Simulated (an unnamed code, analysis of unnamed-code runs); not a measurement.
# Al5AgS8 (F-43m), V_S hop (3.2 Å): attempt frequency at charge +2

Aim: the prefactor of a hop in Al5AgS8 (F-43m) (V_S hop (3.2 Å), charge +2) from the modes of the moving atom at the start and at the top of a path found beforehand. Model: a cell of 56 host atoms with 1 S taken out.

Method: plane-wave PAW DFT, PBEsol; finite-difference force constants of the moving atom alone, in the unnamed code.

## 1. Starting point

The cell holds 55 atoms: 20 Al, 4 Ag and 31 S. Its edges and angles: a = 10.073 Å, b = 10.073 Å, c = 10.073 Å, α = 90.0°, β = 90.0°, γ = 90.0°. It derives from Al5AgS8 (space group F-43m). Nearest the centre at fractional (0.500, 0.113, 0.500): S25 at 1.45 Å, Al9 at 1.94 Å, Al15 at 1.95 Å, S37 at 2.69 Å, S35 at 2.70 Å, Al6 at 2.81 Å, Al4 at 3.17 Å, S52 at 3.17 Å. The cell carries charge +2.

The cell's shortest repeat is 10.1 Å.

## 2. Vibrations of the moving atom at the start point

Harmonic transition-state theory takes the prefactor from the modes at the minimum and at the top. Only the moving atom is displaced, by 0.02 Å, which takes six displaced runs and a reference; the host's atoms are held.

qp2.start.modes/input.yaml

```yaml
crystal:
  lattice:
    - [10.0726001, 0.0, 0.0]
    - [0.0, 0.0, -10.0726001]
    - [0.0, 10.0726001, 0.0]
  atoms:
    - { symbol: Al, position: [0.11674626, 0.38388411, 0.61803195] }
    - { symbol: Al, position: [0.12004132, 0.88138212, 0.11958633] }
    - { symbol: Al, position: [0.61855521, 0.38393244, 0.11624463] }
    - { symbol: Al, position: [0.62338437, 0.85146237, 0.62290663] }
    - { symbol: Al, position: [0.37587765, 0.38505729, 0.88479784] }
    - { symbol: Al, position: [0.38553409, 0.88550239, 0.38512052] }
    - { symbol: Al, position: [0.88512895, 0.38502458, 0.37554534] }
    - { symbol: Al, position: [0.88509891, 0.87583484, 0.88466917] }
    - { symbol: Al, position: [0.35164976, 0.12328784, 0.62312633] }
    - { symbol: Al, position: [0.38153892, 0.61992475, 0.11964488] }
    - { symbol: Al, position: [0.88393323, 0.11840356, 0.11617547] }
    - { symbol: Al, position: [0.8840348, 0.61654386, 0.61797585] }
    - { symbol: Al, position: [0.1166573, 0.11833457, 0.88355678] }
    - { symbol: Al, position: [0.12012926, 0.61984986, 0.38099637] }
    - { symbol: Al, position: [0.62350099, 0.12324815, 0.35127391] }
    - { symbol: Al, position: [0.61854124, 0.61650902, 0.88346688] }
    - { symbol: Al, position: [-0.00442389, -0.00443171, 0.49526433] }
    - { symbol: Al, position: [0.00134235, 0.50118975, 0.00086433] }
    - { symbol: Al, position: [0.49574759, -0.00447718, -0.00489148] }
    - { symbol: Al, position: [0.49566208, 0.49538525, 0.49525368] }
    - { symbol: Ag, position: [0.2546746, 0.24482147, 0.25419469] }
    - { symbol: Ag, position: [0.25456179, 0.75446667, 0.7446405] }
    - { symbol: Ag, position: [0.75735049, 0.2573412, 0.75692355] }
    - { symbol: Ag, position: [0.74512279, 0.75446479, 0.2541296] }
    - { symbol: S, position: [0.39818247, 0.12121015, 0.39778684] }
    - { symbol: S, position: [0.38632925, 0.61695917, 0.88667997] }
    - { symbol: S, position: [0.88390398, 0.10840691, 0.88339116] }
    - { symbol: S, position: [0.88718665, 0.6169316, 0.38580127] }
    - { symbol: S, position: [0.11564442, 0.11440711, 0.11521781] }
    - { symbol: S, position: [0.11570983, 0.61554712, 0.61403992] }
    - { symbol: S, position: [0.61457133, 0.61559602, 0.11516823] }
    - { symbol: S, position: [0.11707089, 0.38690909, 0.38582139] }
    - { symbol: S, position: [0.11701519, 0.88614918, 0.88664827] }
    - { symbol: S, position: [0.60845363, 0.38378255, 0.88349455] }
    - { symbol: S, position: [0.62122475, 0.89788117, 0.39758452] }
    - { symbol: S, position: [0.3863305, 0.38699709, 0.11670502] }
    - { symbol: S, position: [0.3980701, 0.89791971, 0.62085328] }
    - { symbol: S, position: [0.88398185, 0.38380339, 0.60810372] }
    - { symbol: S, position: [0.88709789, 0.88622196, 0.11660201] }
    - { symbol: S, position: [0.36607839, 0.1356625, 0.86405969] }
    - { symbol: S, position: [0.3689575, 0.63800972, 0.36848177] }
    - { symbol: S, position: [0.86442125, 0.13566692, 0.36563489] }
    - { symbol: S, position: [0.8657967, 0.63170435, 0.86526165] }
    - { symbol: S, position: [0.1219074, 0.13309791, 0.6328463] }
    - { symbol: S, position: [0.13522751, 0.63509237, 0.13475129] }
    - { symbol: S, position: [0.63320774, 0.13313991, 0.12150323] }
    - { symbol: S, position: [0.63331512, 0.62172816, 0.63273937] }
    - { symbol: S, position: [0.13185057, 0.36559287, 0.86531319] }
    - { symbol: S, position: [0.1381352, 0.86881419, 0.36848997] }
    - { symbol: S, position: [0.6358142, 0.36432486, 0.36559381] }
    - { symbol: S, position: [0.63580982, 0.86591158, 0.86390147] }
    - { symbol: S, position: [0.36609402, 0.36429097, 0.6354182] }
    - { symbol: S, position: [0.36891782, 0.86883177, 0.13769601] }
    - { symbol: S, position: [0.86572844, 0.36560967, 0.13134313] }
    - { symbol: S, position: [0.86441152, 0.86591, 0.6352991] }
  symmetry: { detect: false }
total_charge: 2
basis:
  ecutwfc: 420
  xc_grid: 2
hamiltonian:
  xc: pbesol
kpoints:
  mp_grid: { grid: [1, 1, 1], shift: [0.25, 0.25, 0.25] }
scf:
  occupations: { method: fixed }
  max_iter: 100
phonons:
  supercell: [1, 1, 1]
  displaced_sites: [24]
  amplitude: 0.02
```

The run is started by

```
$ dft run input.yaml --threads 4 --pin off --max-ram 7536MiB --backend cpu --events-out ev --progress --plain --runs-dir out
```

Numbers of over 12 decimals in the logs are rounded to 6 here.

Output:

```text
[... repeated set-up lines and file paths are left out, and long positions are rounded to six places ...]
Engine: dft, x86_64-unknown-linux-gnu
Pseudopotentials: kind: paw
Pseudopotential: Al, paw, valence charge 3, recommended cutoff 420 eV (normal), Al.paw
Pseudopotential: Ag, paw, valence charge 19, recommended cutoff 420 eV (normal), Ag.paw
Pseudopotential: S, paw, valence charge 6, recommended cutoff 420 eV (normal), S.paw
Functional definition: PBEsol
  exchange = pbesol_x
  correlation = pbesol_c
Crystal: 55 atoms, lattice volume = 1021.939 Å³
Basis set: ecut = 420 eV, 20005 PW (Γ), exchange–correlation on 144×144×144 points (8 copies of the dense FFT grid, shifted against one another)
Bands: 215, of which v1, the nominal top of the filled ones, is band 160 counted from 1 (159 counted from 0)
Symmetry: 1 space group operations
k-points: 1
Non-local potential: Al, projectors of the file, l = 0: 2, l = 1: 2, l = 2: 1
Non-local potential: Ag, projectors of the file, l = 0: 3, l = 1: 2, l = 2: 2, l = 3: 1
Non-local potential: S, projectors of the file, l = 0: 2, l = 1: 2, l = 2: 2
PAW form: soft (Blöchl's): semilocal exchange-correlation on the pseudo side does not see the compensation charge
PAW frozen core: Al, regenerated for the run's functional, and the local potential with it (the file was generated under x = pbe(κ = 0.804, μ = 0.219515), c = pbe(β = 0.066725))
PAW frozen core: Ag, regenerated for the run's functional, and the local potential with it (the file was generated under x = pbe(κ = 0.804, μ = 0.219515), c = pbe(β = 0.066725))
PAW frozen core: S, regenerated for the run's functional, and the local potential with it (the file was generated under x = pbe(κ = 0.804, μ = 0.219515), c = pbe(β = 0.066725))
PAW one-centre angular grid: Al, 110 points (default); XC on 64 Gauss nodes
PAW one-centre angular grid: Ag, 590 points (default); XC on 64 Gauss nodes
PAW one-centre angular grid: S, 110 points (default); XC on 64 Gauss nodes
Initial density: superposition of atomic densities (neutral atoms scaled as one to the charged cell's electrons: chi_scale 0, normalization atom), corrected by the library's trained network
Initial wavefunctions: pseudopotential atomic-orbital guess
Functional: x = pbesol(κ = 0.804, μ = 0.123457), c = pbesol(β = 0.046)
SCF iter   1: F=—  HF=-68081.096529 eV  |F-HF|=—  |Δ(HF+E_count)|=         —  Δρ=1.36e-2  dr2=3.07e0  ethr=1.77e-3  ⟨swp⟩=4.0  Hψ=748  notcnv=0  defer=51
preconditioner: auto → Resta (q_TF=auto, 2.248 Å⁻¹)  ε∞=4.9  [insulator: Δε(μ)=1.992 eV  Ē_g=9.977 eV  n_scr=178 (ndim 8)  ℏωp=19.7 eV  f_vac=0.001  ε∞_Penn≈4.9]
SCF iter   2: F=—  HF=-68080.352744 eV  |F-HF|=—  |Δ(HF+E_count)|=   7.44e-1  Δρ=3.78e-3  dr2=1.91e-1  ethr=9.59e-4  ⟨swp⟩=2.0  Hψ=412  notcnv=0  defer=51
SCF iter   3: F=—  HF=-68080.321076 eV  |F-HF|=—  |Δ(HF+E_count)|=   3.17e-2  Δρ=1.55e-3  dr2=7.07e-2  ethr=5.96e-5  ⟨swp⟩=2.0  Hψ=326  notcnv=0  defer=53
SCF iter   4: F=—  HF=-68080.306850 eV  |F-HF|=—  |Δ(HF+E_count)|=   1.42e-2  Δρ=6.71e-4  dr2=1.02e-2  ethr=2.21e-5  ⟨swp⟩=3.0  Hψ=328  notcnv=0  defer=53
SCF iter   5: F=—  HF=-68080.304708 eV  |F-HF|=—  |Δ(HF+E_count)|=   2.14e-3  Δρ=3.13e-4  dr2=1.34e-3  ethr=3.18e-6  ⟨swp⟩=2.0  Hψ=323  notcnv=0  defer=53
SCF iter   6: F=—  HF=-68080.304499 eV  |F-HF|=—  |Δ(HF+E_count)|=   2.09e-4  Δρ=9.31e-5  dr2=1.02e-4  ethr=4.18e-7  ⟨swp⟩=2.0  Hψ=330  notcnv=0  defer=53
SCF iter   7: F=—  HF=-68080.304621 eV  |F-HF|=—  |Δ(HF+E_count)|=   1.22e-4  Δρ=2.22e-5  dr2=8.94e-6  ethr=3.18e-8  ⟨swp⟩=2.0  Hψ=328  notcnv=0  defer=47
SCF iter   8: F=—  HF=-68080.304061 eV  |F-HF|=—  |Δ(HF+E_count)|=   5.60e-4  Δρ=8.47e-6  dr2=1.59e-6  ethr=2.79e-9  ⟨swp⟩=2.0  Hψ=359  notcnv=0  defer=47
SCF iter   9: F=—  HF=-68080.304062 eV  |F-HF|=—  |Δ(HF+E_count)|=   9.82e-7  Δρ=2.77e-6  dr2=1.73e-7  ethr=4.96e-10  ⟨swp⟩=2.0  Hψ=280  notcnv=0  defer=47
SCF iter  10: F=—  HF=-68080.304062 eV  |F-HF|=—  |Δ(HF+E_count)|=   8.88e-8  Δρ=1.37e-6  dr2=2.61e-8  ethr=5.41e-11  ⟨swp⟩=2.0  Hψ=318  notcnv=0  defer=47
[...]
SCF 1 converged in 13 iterations: F = -68080.304062 eV  dr2 = 5.20e-11
  greatest PAW one-centre occupation: 1.001 electrons in one spin orbital (limit 2), on the Ag atom at site 23 (counted from 0), in its partial waves of l = 0
Initial density: handed on by an earlier stage of this run
Initial wavefunctions: those handed on with the density
[...]
SCF 2 converged in 9 iterations: F = -68080.301806 eV  dr2 = 4.17e-11
[...]
SCF 3 converged in 6 iterations: F = -68080.301905 eV  dr2 = 8.68e-11
[...]
SCF 4 converged in 8 iterations: F = -68080.301822 eV  dr2 = 9.60e-11
[...]
SCF 5 converged in 6 iterations: F = -68080.301891 eV  dr2 = 8.91e-11
[...]
SCF iter   7: F=—  HF=-68080.301962 eV  |F-HF|=—  |Δ(HF+E_count)|=   2.56e-9  Δρ=1.87e-7  dr2=6.35e-10  ethr=2.89e-12  ⟨swp⟩=2.0  Hψ=309  notcnv=0  defer=47
SCF iter   8: F=—  HF=-68080.301962 eV  |F-HF|=—  |Δ(HF+E_count)|=  3.06e-10  Δρ=9.25e-8  dr2=1.01e-10  ethr=1.00e-12  ⟨swp⟩=4.0  Hψ=677  notcnv=0
SCF iter   9: F=-68080.301962 eV  HF=-68080.301962 eV  |F-HF|=0.00e0  |Δ(HF+E_count)|=  1.46e-11  Δρ=5.81e-8  dr2=3.52e-11  ethr=1.00e-12  ⟨swp⟩=4.0  Hψ=639  notcnv=0
SCF 6 converged in 9 iterations: F = -68080.301962 eV  dr2 = 3.52e-11
iter 1 solved again at ethr=5.92e-10 eV; its pass at ethr=3.10e-3 eV (dr2=1.89e-6 eV) is discarded
SCF iter   1: F=—  HF=-68080.302915 eV  |F-HF|=—  |Δ(HF+E_count)|=         —  Δρ=1.83e-5  dr2=1.34e-6  ethr=5.92e-10  ⟨swp⟩=3.0  Hψ=778  notcnv=0  defer=47
SCF iter   2: F=—  HF=-68080.301925 eV  |F-HF|=—  |Δ(HF+E_count)|=   9.90e-4  Δρ=9.79e-6  dr2=3.84e-7  ethr=4.18e-10  ⟨swp⟩=2.0  Hψ=312  notcnv=0  defer=47
SCF iter   3: F=—  HF=-68080.301925 eV  |F-HF|=—  |Δ(HF+E_count)|=   4.53e-8  Δρ=1.88e-6  dr2=3.23e-8  ethr=1.20e-10  ⟨swp⟩=2.0  Hψ=299  notcnv=0  defer=47
SCF iter   4: F=—  HF=-68080.301925 eV  |F-HF|=—  |Δ(HF+E_count)|=   5.28e-9  Δρ=5.92e-7  dr2=3.93e-9  ethr=1.01e-11  ⟨swp⟩=2.0  Hψ=267  notcnv=0  defer=47
SCF iter   5: F=—  HF=-68080.301925 eV  |F-HF|=—  |Δ(HF+E_count)|=  2.33e-10  Δρ=3.25e-7  dr2=1.10e-9  ethr=1.23e-12  ⟨swp⟩=2.0  Hψ=321  notcnv=0  defer=47
SCF iter   6: F=-68080.301925 eV  HF=-68080.301925 eV  |F-HF|=2.91e-11  |Δ(HF+E_count)|=  1.02e-10  Δρ=1.00e-7  dr2=9.42e-11  ethr=1.00e-12  ⟨swp⟩=3.0  Hψ=730  notcnv=0
SCF 7 converged in 6 iterations: F = -68080.301925 eV  dr2 = 9.42e-11
SCF converged after 13 iterations
Free energy (F): -68080.304062 eV
Harris-Foulkes:  -68080.304062 eV  (|F-HF|=2.91e-11)
Internal energy: -68080.304062 eV  (E = F + TS)
E sigma→0 (E₀):  -68080.304062 eV
Fermi energy:    6.714289 eV
--- Per-component energies (eV) ---
  E_band       = -1419.055997
  E_kinetic    = 5916.221724
  E_local      = -20481.238143  (includes V_loc(G=0)·N_el)
  E_nonlocal   = 1399.843168
  E_hartree    = 8926.619626
  E_xc         = -4507.871330
  E_vxc        = -4238.653507  (∫ρ·V_xc dr)
  E_paw        = -42539.312334  (= ΣΔE_a)
  E_vpaw       = -1868.469793  (= ΣTr[D̂ρ^β])
  E_aug_tail   = 0.001166  (compensation charges beyond the density's cutoff)
  E_ewald      = -16798.162103
  E_core_change = 3.594165  (= ΣΔE_core)
  E_smearing   = -0.000000  (= −TS)
  E_closure    = 0.000000  (closes the sum)
  E_deformation_potential = 26.803176  (in the stress; not in F)
  Σ components = -68080.304062   (vs F -68080.304062, Δ=0.00e0)
--- Forces (eV/Å), atoms counted from 1 ---
  atom   1  Al     0.00048623    -0.00385790    -0.00316254
  atom   2  Al    -0.00286986    -0.00144997    -0.00100862
  [... 1 atom left out ...]
  atom   4  Al     0.01153664     0.01079725    -0.00377576
  [... 1 atom left out ...]
  atom   6  Al    -0.00589787    -0.00340255     0.00470723
  [... 2 atoms left out ...]
  atom   9  Al     0.00523578     0.00679682    -0.00743851
  [... 5 atoms left out ...]
  atom  15  Al     0.00821131     0.00030481    -0.01155465
  [... 5 atoms left out ...]
  atom  21  Ag    -0.00709930    -0.00791547    -0.00609825
  [... 3 atoms left out ...]
  atom  25  S     -0.00077013    -0.00005078     0.00261703
  [... 9 atoms left out ...]
  atom  35  S      0.00145844     0.00094550    -0.00152839
  [... 1 atom left out ...]
  atom  37  S      0.00043454    -0.00209256    -0.00233256
  [... 12 atoms left out ...]
  atom  50  S      0.00037965     0.00061756     0.00096861
  [... 1 atom left out ...]
  atom  52  S     -0.00299350    -0.00076730    -0.00087843
  [... 3 atoms left out ...]
  max |Σ_I F_I| component: 2.41e-6 eV/Å
--- Band table (eV) ---
  k-point 0: bands = ["-84.0098", "-83.8683", "-83.8681", "-83.8677", [... 207 left out ...] "12.7380", "12.7388", "12.8744", "12.8747"]
--- Phonons: 6 displaced members + reference (amplitude 0.02 Å, Σ member SCF iterations 44) ---
  symmetry images taken by strict's conditions (phonons.symmetry_images: auto; settled by no image being taken that strict refuses)
  force constants formed among 1 of 55 sites (S 24); the other 54 at rest. The modes move the named sites alone.
  the frequencies, the zero-point energy and the sums are of the block with the acoustic sum rule laid on its rows. Row sums over every site: 5.1e-5 eV/Å² at the most
  transpose residual: 5.1e-4 eV/Å²
  largest component of a force at the reference: 2.6e-3 eV/Å on a named site, 1.2e-2 eV/Å on a site at rest
  frequencies among the named sites at Γ of the cell (cm⁻¹): 241.05 309.81 350.59
  unstable modes among the named sites: 0
  frequencies as built, with no sum rule (cm⁻¹): 241.05 309.81 350.59
  zero-point energy: 0.055883 eV/cell   skipped modes (ω ≤ 0): 0
  not written: the harmonic force-constant file, the file of eigenvectors (these modes' are written with the force constants), the density of states and the dispersion, which are of every site
```

Elapsed: 52 s, on 4 threads of Intel Xeon 6975P-C (Granite Rapids), shared host; peak memory 1.6 GiB; 3.2 min of CPU time.

Read from the output:

```
free energy                : -68080.3041 eV
frequencies of moving atom : 241.1, 309.8, 350.6 cm⁻¹ (negative: imaginary)
```

The three modes are 241, 310 and 351 cm⁻¹: all real, a minimum for this atom with the others held.

(Part 1 of 2 ends here.)

[Logs are printed without paths, hosts, clocks, repeated set-up lines and the standing remarks that a program may print on its own settings, such as how far it seeks lower states.]

[Hosts, paths, dates, database ids (printed as entryN), source tags and the programs' standing remarks are cut or masked in the printed files.]
